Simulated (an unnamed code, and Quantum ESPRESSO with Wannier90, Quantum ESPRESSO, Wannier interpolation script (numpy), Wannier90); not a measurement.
# Do two codes agree on the Hall response of 2H MnI2 monolayer?

Aim: run one cell of 2H MnI2 monolayer through two programs and see how far the Hall conductivities agree.

Main program and level: unnamed code, and Quantum ESPRESSO with Wannier90; PBE, plane waves, spinors with spin–orbit coupling; Wannier interpolation.

Most raw output is cut from this account.

## Step 1: The starting structure

The cell holds 3 atoms: 1 Mn and 2 I. Its edges and angles: a = 3.542 Å, b = 3.542 Å, c = 16.600 Å, α = 90.0°, β = 90.0°, γ = 120.0°. own sheet built from covalent radii, 13 A of vacuum; start for a relaxation. Vacuum lies along c.

 

## Step 2: Coarse relaxation

The built sheet is only a guess, so atoms and in-plane cell are relaxed first, cheaply: no spin–orbit coupling and a coarse mesh. The height of the cell is held.

File input.yaml:

```yaml
crystal:
  lattice:
    - [3.54172, 0.0, 0.0]
    - [-1.77086, 3.067219, 0.0]
    - [0.0, 0.0, 16.6]
  atoms:
    - { symbol: Mn, position: [0.0, 0.0, 0.5], spin: 4.0 }
    - { symbol: I, position: [0.33333333, 0.66666667, 0.60845206] }
    - { symbol: I, position: [0.33333333, 0.66666667, 0.39154794] }
magnetization:
  spin_polarized: true
kpoints:
  mp_grid: { grid: [6, 6, 1] }
scf:
  occupations: { method: fermi_dirac, width: 0.05 }
  max_iter: 100
  lower_state_search: "off"
hamiltonian:
  xc: pbe
  pseudopotentials: { kind: paw, paw: { folder: soft_1 } }
relax:
  adjacent_minimum: "off"
  f_tol: 0.05
  max_steps: 40
  cell: { fix: [c, alpha, beta] }
```

Launch:

```console
> dft run input.yaml --threads 4 --pin off --max-ram 10240MiB --backend cpu --events-out ev --progress --plain --runs-dir out
```

The job ended after 13 s (4 threads of Arm Neoverse V2, shared host; peak memory 0.53 GiB).

Relaxation path:

| step | energy less that of the first step (eV) | largest force component (eV/Å) | pressure (GPa) | volume (Å³) |
| --- | --- | --- | --- | --- |
| 1 | 0.0000 | 0.9929 | 5.39 | 180.33 |
| 2 | -0.6553 | 0.1445 | 2.17 | 198.33 |
| 3 | -0.9264 | 0.1661 | 1.08 | 216.76 |
| 4 | -0.9805 | 0.0441 | 0.15 | 228.27 |
| 5 | -0.9815 | 0.0035 | -0.01 | 230.01 |
| 6* | -1.0053 | 0.0008 | 0.18 | 230.01 |
| 7 | -1.0080 | 0.0011 | 0.04 | 232.91 |
| 8 | -1.0081 | 0.0010 | 0.00 | 233.83 |
| 9* | -1.0084 | 0.0009 | 0.00 | 233.83 |

Relaxation steps marked * repeat the geometry before them on a plane-wave basis chosen anew for their cell, so energy and pressure can jump there.

Forces are held to the 12 operations that the run works with; a distortion that breaks them can't arise in this run.

| cell as run | before | after | change |
| --- | --- | --- | --- |
| a (Å) | 3.542 | 4.033 | +13.9 % |
| b (Å) | 3.542 | 4.033 | +13.9 % |

The atoms that moved most (Å, along periodic axes as changes of fractional coordinates times the final cell, across vacuum about the mean position):

| atom | dx | dy | dz | length |
| --- | --- | --- | --- | --- |
| I2 | 0.000 | 0.000 | 0.020 | 0.020 |
| I3 | 0.000 | 0.000 | -0.020 | 0.020 |

Final coordinates:

```cif
data_structure
_symmetry_space_group_name_H-M 'P 1'
_symmetry_Int_Tables_number 1
_cell_length_a 4.0330
_cell_length_b 4.0330
_cell_length_c 16.6000
_cell_angle_alpha 90.000
_cell_angle_beta 90.000
_cell_angle_gamma 120.000
_cell_volume 233.83
loop_
_atom_site_label
_atom_site_type_symbol
_atom_site_fract_x
_atom_site_fract_y
_atom_site_fract_z
_atom_site_occupancy
Mn1 Mn 0.00000 0.00000 0.50000 1
I2 I 0.33333 0.66667 0.60968 1
I3 I 0.33333 0.66667 0.39032 1
```

## Step 3: Relaxation

A finer mesh and a tighter force limit finish the relaxation; a new start also renews the basis for the changed cell.

input.yaml, the sections that differ from step 2:

```yaml
crystal:
  lattice:
    - [4.0330482295, 0.0, 0.0]
    - [-2.0165241148, 3.4927222215, 0.0]
    - [0.0, 0.0, 16.6]
  atoms:
    - { symbol: Mn, position: [0.0, 0.0, 0.5], spin: 4.0 }
    - { symbol: I, position: [0.3333333333, 0.6666666667, 0.609682608] }
    - { symbol: I, position: [0.3333333333, 0.6666666667, 0.390317392] }
kpoints:
  mp_grid: { grid: [7, 7, 1] }
relax:
  adjacent_minimum: "off"
  f_tol: 0.01
  max_steps: 60
  cell: { fix: [c, alpha, beta] }
# magnetization, scf, hamiltonian: as in step 2
```

Run time: 4.2 s. Hardware: 4 threads; peak memory 0.54 GiB; 15 s of CPU time.

Little changed from the start: no atom moved by 0.005 Å and no cell edge by 0.1 %.

The relaxations use PAW potentials, the runs below norm-conserving ones.

## Step 4: The state with spin–orbit coupling, the unnamed code

Anomalous and spin Hall currents need spin–orbit coupling here, so the states are spinors from the start. The run fixes the density and the energy scale for the windows of the Wannier step. With the coupling on, the direction of the moments lowers the symmetry and decides which components may be finite. A path through the zone is solved too, as a test for the model.

Starting order: parallel moments, majority spin along (0.00, 0.00, 1.00).

File input.yaml:

```yaml
crystal:
  lattice:
    - [4.0330482295, 0.0, 0.0]
    - [-2.0165241148, 3.4927222215, 0.0]
    - [0.0, 0.0, 16.6]
  atoms:
    - { symbol: Mn, position: [0.0, 0.0, 0.5], spin: 4.0, spin_axis: [0.0, 0.0, 1.0] }
    - { symbol: I, position: [0.3333333333, 0.6666666667, 0.609682608] }
    - { symbol: I, position: [0.3333333333, 0.6666666667, 0.390317392] }
kpoints:
  mp_grid: { grid: [6, 6, 1] }
  band_path:
    path:
      - [0.0, 0.0, 0.0]
      - [0.5, 0.0, 0.0]
      - [0.3333333333, 0.3333333333, 0.0]
      - [0.0, 0.0, 0.0]
    npoints: 15
scf:
  occupations: { method: fermi_dirac, width: 0.05 }
  n_extra_bands: 9
  max_iter: 120
  lower_state_search: "off"
hamiltonian:
  xc: pbe
  pseudopotentials: { kind: nc_fr }
magnetization:
  noncollinear: true
  spin_orbit: true
basis:
  ecutwfc: 1040.0
output:
  write_bands: true
  eigenvalues: true
checkpoint:
  write: ck
```

The job ended after 72 s (4 threads; peak memory 2.8 GiB; 4.8 min of CPU time).

Read from the output:

| Property | Result |
| --- | --- |
| Fermi energy | -0.3246 eV |
| gap, the smaller of mesh and path | 0.902 eV |
| magnetization | 4.993 μB |

The run ends ferromagnetic, in the typed pattern.

The cutoff lies under the one recommended for these potentials, to save time; total energies need not be converged at it.

## Step 5: Topological invariants

The run restarts from the converged density, follows the filled states over planes of the zone, and reads parities where the symmetry of the state allows it.

input.yaml, the sections that differ from step 4:

```yaml
kpoints:
  mp_grid: { grid: [6, 6, 1] }
checkpoint:
  read: ck
output:
  topological_invariants: true
# crystal, scf, hamiltonian, magnetization, basis: as in step 4
```

It took 67 s on 4 threads; peak memory 2.7 GiB; 4.1 min of CPU time.

Planes of the zone:

| normal | place | result |
| --- | --- | --- |
| b3 | centre | Chern number 0 |

All planes carry Chern number 0, so the filled bands give no quantised Hall current.

## Step 6: Wannier functions

The dense sums are done on a tight-binding model made from this coarse mesh. The frozen window covers the Fermi energy, where the model has to be best; the outer window reaches high to give the trial orbitals states to project on.

Trial orbitals: Mn 4s, Mn 3d, I 5s and I 5p (28 spinor functions). The windows are counted from -0.28 eV, midway between the highest filled and the lowest empty state of the run before: outer to 10.0 eV above it, frozen to 2.3 eV.

Changes to input.yaml since step 5:

```diff
@@ -26,3 +26,12 @@
   read: ck
+  post_process_only: true
 output:
-  topological_invariants: true
+  wannier:
+    kmesh: [4, 4, 1]
+    projections:
+      - { species: Mn, l: s, shell: 4 }
+      - { species: Mn, l: d, shell: 3 }
+      - { species: I, l: s, shell: 5 }
+      - { species: I, l: p, shell: 5 }
+    seedname: w
+    disentanglement: { window: [-13.96, 9.72], frozen_window: [-13.96, 2.01] }
```

Run time: 1.9 min. Hardware: 4 threads; peak memory 3.2 GiB.

The run warns that some states missed the solver's threshold; the test on the path below shows whether that reached the model.

The run wrote the overlaps, projections and energies for the next step.

## Step 7: Berry-phase sums

Now the model is summed over the zone. Several meshes show the convergence; the finer ones use the symmetry of the state to skip equivalent points.

A script picks the subspace from the projections, lowers the spread by a short descent, and takes spin and orbital operators from the orthonormalised projections. Pairs of states closer than 0.02 eV are damped in the spin and orbital sums (the key broadening serves the optics alone). Meshes are rounded to multiples of the Wannier mesh, and the results are averaged over the point group, which imposes its zeros and equalities. The tops of the windows are set anew from the energies on the Wannier mesh. The cell holds 16.6 Å along the normal, vacuum included. Logs give S/cm of that cell; tables and results give the sheet's conductance, and components with a current or field along the normal have no meaning. The axis is that of the majority spin, which the programs print as a positive magnetization.

File berry.in:

```
seed = w
model = projections
fermi_energy = -0.28466
temperature = 100
threads = 4
moments = -0.000 0.000 4.092  -0.000 -0.000 0.087  -0.000 0.000 0.087
meshes = 48 48 1  100 100 1  148 148 1
reduce_mesh = true
outer_window = -13.96 9.65
frozen_window = -13.96 2.26
subspace_iterations = 15
spread_steps = 150
start = atomic
broadening = 0.1
plane = -0.5 -0.5 -0.0  1 0 0  0 1 0
plane_points = 61
tight_binding_limit = true
bands_file = bands.tsv
path = 0 0 0  0.5 -0 0  0.33333333 0.33333333 0  0 0 0
check_window = 1.95
```

Launch:

```console
> python berry.py berry.in
```

It took 6.3 s on 4 threads; peak memory 0.13 GiB; 15 s of CPU time.

The model follows the run's bands within 1.95 eV of the Fermi energy to 12 meV r.m.s. and 79 meV at worst, inside the 50 and 400 meV that were set as limits.

On the meshes from coarse to fine the Hall conductance at 100 K reads 0.000, -0.001 and -0.001 e²/h. The value is small.

On the meshes from coarse to fine the spin Hall component z:xy at 100 K reads -0.010, -0.010 and -0.010 (hbar/e) e²/h. The value is small.

T = 100 K, mesh [148, 148, 1]. Anomalous Hall conductivity, xy against shift of the Fermi energy, zero at the neutral filling:

shift of the Fermi energy (eV), anomalous Hall conductivity, xy (e²/h) and a bar from the least value:
```
    -1.50      -0.52 ####
    -1.40      -0.69 ##
    -1.35      -0.79 
    -1.25      -0.82 
    -1.20      -0.69 #
    -1.10      -0.12 ########
    -1.00       1.17 ########################
    -0.95      -0.02 ##########
    -0.85      -0.56 ###
    -0.75      -0.31 ######
    -0.70      -0.20 #######
    -0.60      -0.06 #########
    -0.55      -0.03 ##########
    -0.45       0.00 ##########
    -0.35       0.00 ##########
    -0.30       0.00 ##########
    -0.20       0.00 ##########
    -0.10       0.00 ##########
    -0.05       0.00 ##########
     0.00       0.00 ##########
     0.05       0.00 ##########
     0.10       0.00 ##########
     0.20       0.00 ##########
     0.30       0.00 ##########
     0.35       0.00 ##########
     0.45      -0.01 ##########
     0.55      -0.05 #########
     0.60      -0.09 #########
     0.70      -0.13 ########
     0.75      -0.16 ########
     0.85      -0.05 #########
     0.95       0.00 ##########
     1.00       0.00 ##########
     1.10       0.00 ##########
     1.20       0.11 ###########
     1.25       0.43 ###############
     1.35       1.67 ##############################
     1.40       1.21 ########################
     1.50       0.27 #############
```

T = 100 K, mesh [148, 148, 1]. Spin Hall conductivity, z:xy against shift of the Fermi energy, zero at the neutral filling:

| shift of the Fermi energy (eV) | spin Hall conductivity, z:xy ((hbar/e) e²/h) |
| --- | --- |
| -1.50 | 0.529 |
| -1.35 | 0.509 |
| -1.20 | 0.362 |
| -1.05 | -0.204 |
| -0.95 | 0.011 |
| -0.80 | 0.198 |
| -0.65 | 0.046 |
| -0.50 | -0.008 |
| -0.35 | -0.01 |
| -0.20 | -0.01 |
| -0.05 | -0.01 |
| 0.00 | -0.01 |
| 0.05 | -0.01 |
| 0.20 | -0.01 |
| 0.35 | -0.01 |
| 0.50 | -0.021 |
| 0.65 | -0.06 |
| 0.80 | -0.071 |
| 0.95 | -0.007 |
| 1.05 | -0.007 |
| 1.20 | 0.043 |
| 1.35 | 0.793 |
| 1.50 | 0.113 |

## Step 8: The state with spin–orbit coupling, Quantum ESPRESSO

The second program starts from the same cell and the same pattern of moments (typed as fractions of the valence charge, somewhat larger).

Starting order: parallel moments, majority spin along (0.00, 0.00, 1.00).

File scf.in:

```
&control
  calculation = 'scf', prefix = 'w', outdir = './tmp', pseudo_dir = './pseudo'
/
&system
  ibrav = 0, nat = 3, ntyp = 2
  ecutwfc = 82
  occupations = 'smearing', smearing = 'fd', degauss = 0.003675
  nbnd = 39
  noncolin = .true., lspinorb = .true.
  starting_magnetization(1) = 0.400, angle1(1) = 0.0000, angle2(1) = 0.0000
/
&electrons
  conv_thr = 1e-09, mixing_beta = 0.4, mixing_mode = 'plain', electron_maxstep = 100
/
CELL_PARAMETERS angstrom
 4.03304823 0.00000000 0.00000000
 -2.01652411 3.49272222 0.00000000
 0.00000000 0.00000000 16.60000000
ATOMIC_SPECIES
 Mn 1.0 Mn.upf
 I 1.0 I.upf
ATOMIC_POSITIONS crystal
 Mn 0.00000000 -0.00000000 0.50000000
 I 0.33333333 0.66666667 0.60968261
 I 0.33333333 0.66666667 0.39031739
K_POINTS automatic
 6 6 1 0 0 0
```

Launch:

```console
> OMP_NUM_THREADS=1 mpirun -n 4 pw.x -nk 4 -in scf.in > scf.out
```

Read from the output:

```yaml
fermi_energy: -0.3219 eV
magnetization: 0, 0, 4.99 μB
absolute_magnetization: 5 μB
```

The run ends ferromagnetic, in the typed pattern.

## Step 9: States on the Wannier mesh

This interface needs every point of a uniform mesh, without symmetry, and many empty states for the outer window.

File nscf.in:

```
&control
  calculation = 'nscf', prefix = 'w', outdir = './tmp', pseudo_dir = './pseudo', verbosity = 'low'
/
&system
  ibrav = 0, nat = 3, ntyp = 2
  ecutwfc = 82
  occupations = 'smearing', smearing = 'fd', degauss = 0.003675
  nbnd = 102
  noncolin = .true., lspinorb = .true.
  starting_magnetization(1) = 0.400, angle1(1) = 0.0000, angle2(1) = 0.0000
  nosym = .true., noinv = .true.
/
&electrons
  conv_thr = 1e-09, mixing_beta = 0.4, mixing_mode = 'plain', electron_maxstep = 100, diago_full_acc = .true.
/
CELL_PARAMETERS angstrom
 4.03304823 0.00000000 0.00000000
 -2.01652411 3.49272222 0.00000000
 0.00000000 0.00000000 16.60000000
ATOMIC_SPECIES
 Mn 1.0 Mn.upf
 I 1.0 I.upf
ATOMIC_POSITIONS crystal
 Mn 0.00000000 -0.00000000 0.50000000
 I 0.33333333 0.66666667 0.60968261
 I 0.33333333 0.66666667 0.39031739
K_POINTS crystal
16
 0.0000000000 0.0000000000 0.0000000000 0.06250000
 0.0000000000 0.2500000000 0.0000000000 0.06250000
 0.0000000000 0.5000000000 0.0000000000 0.06250000
 ... (the rest of the uniform mesh)
```

Launch:

```console
> OMP_NUM_THREADS=1 mpirun -n 4 pw.x -nk 4 -in nscf.in > nscf.out
```

## Step 10: The interface to Wannier90

Overlaps between neighbouring points give spreads and the position operator; the spin matrices serve the spin current.

File pw2wan.in:

```
&inputpp
  outdir = './tmp', prefix = 'w', seedname = 'w'
  write_mmn = .true., write_amn = .true., write_spn = .true., spn_formatted = .true.
/
```

Launch:

```console
> OMP_NUM_THREADS=1 mpirun -n 4 pw2wannier90.x -in pw2wan.in > pw2wannier90.out
```

(Continued in part 2 of 2.)

[Logs and program files are shortened in this print: banners, set-up blocks, solver, clock and traceback lines can be left out without a mark of their own.]

[Logs are printed without paths, hosts, clocks, repeated set-up lines and the standing remarks that a program may print on its own settings, such as how far it seeks lower states.]

[Hosts, paths, dates, database ids (printed as entryN), source tags and the programs' standing remarks are cut or masked in the printed files.]

[Where a cell is said to come from a database of computed structures, the database is the Materials Project.]

[Lattice constants of own cells that a recipe calls measured were typed without a cited source.]

[This study's Quantum ESPRESSO runs used version 7.5.]
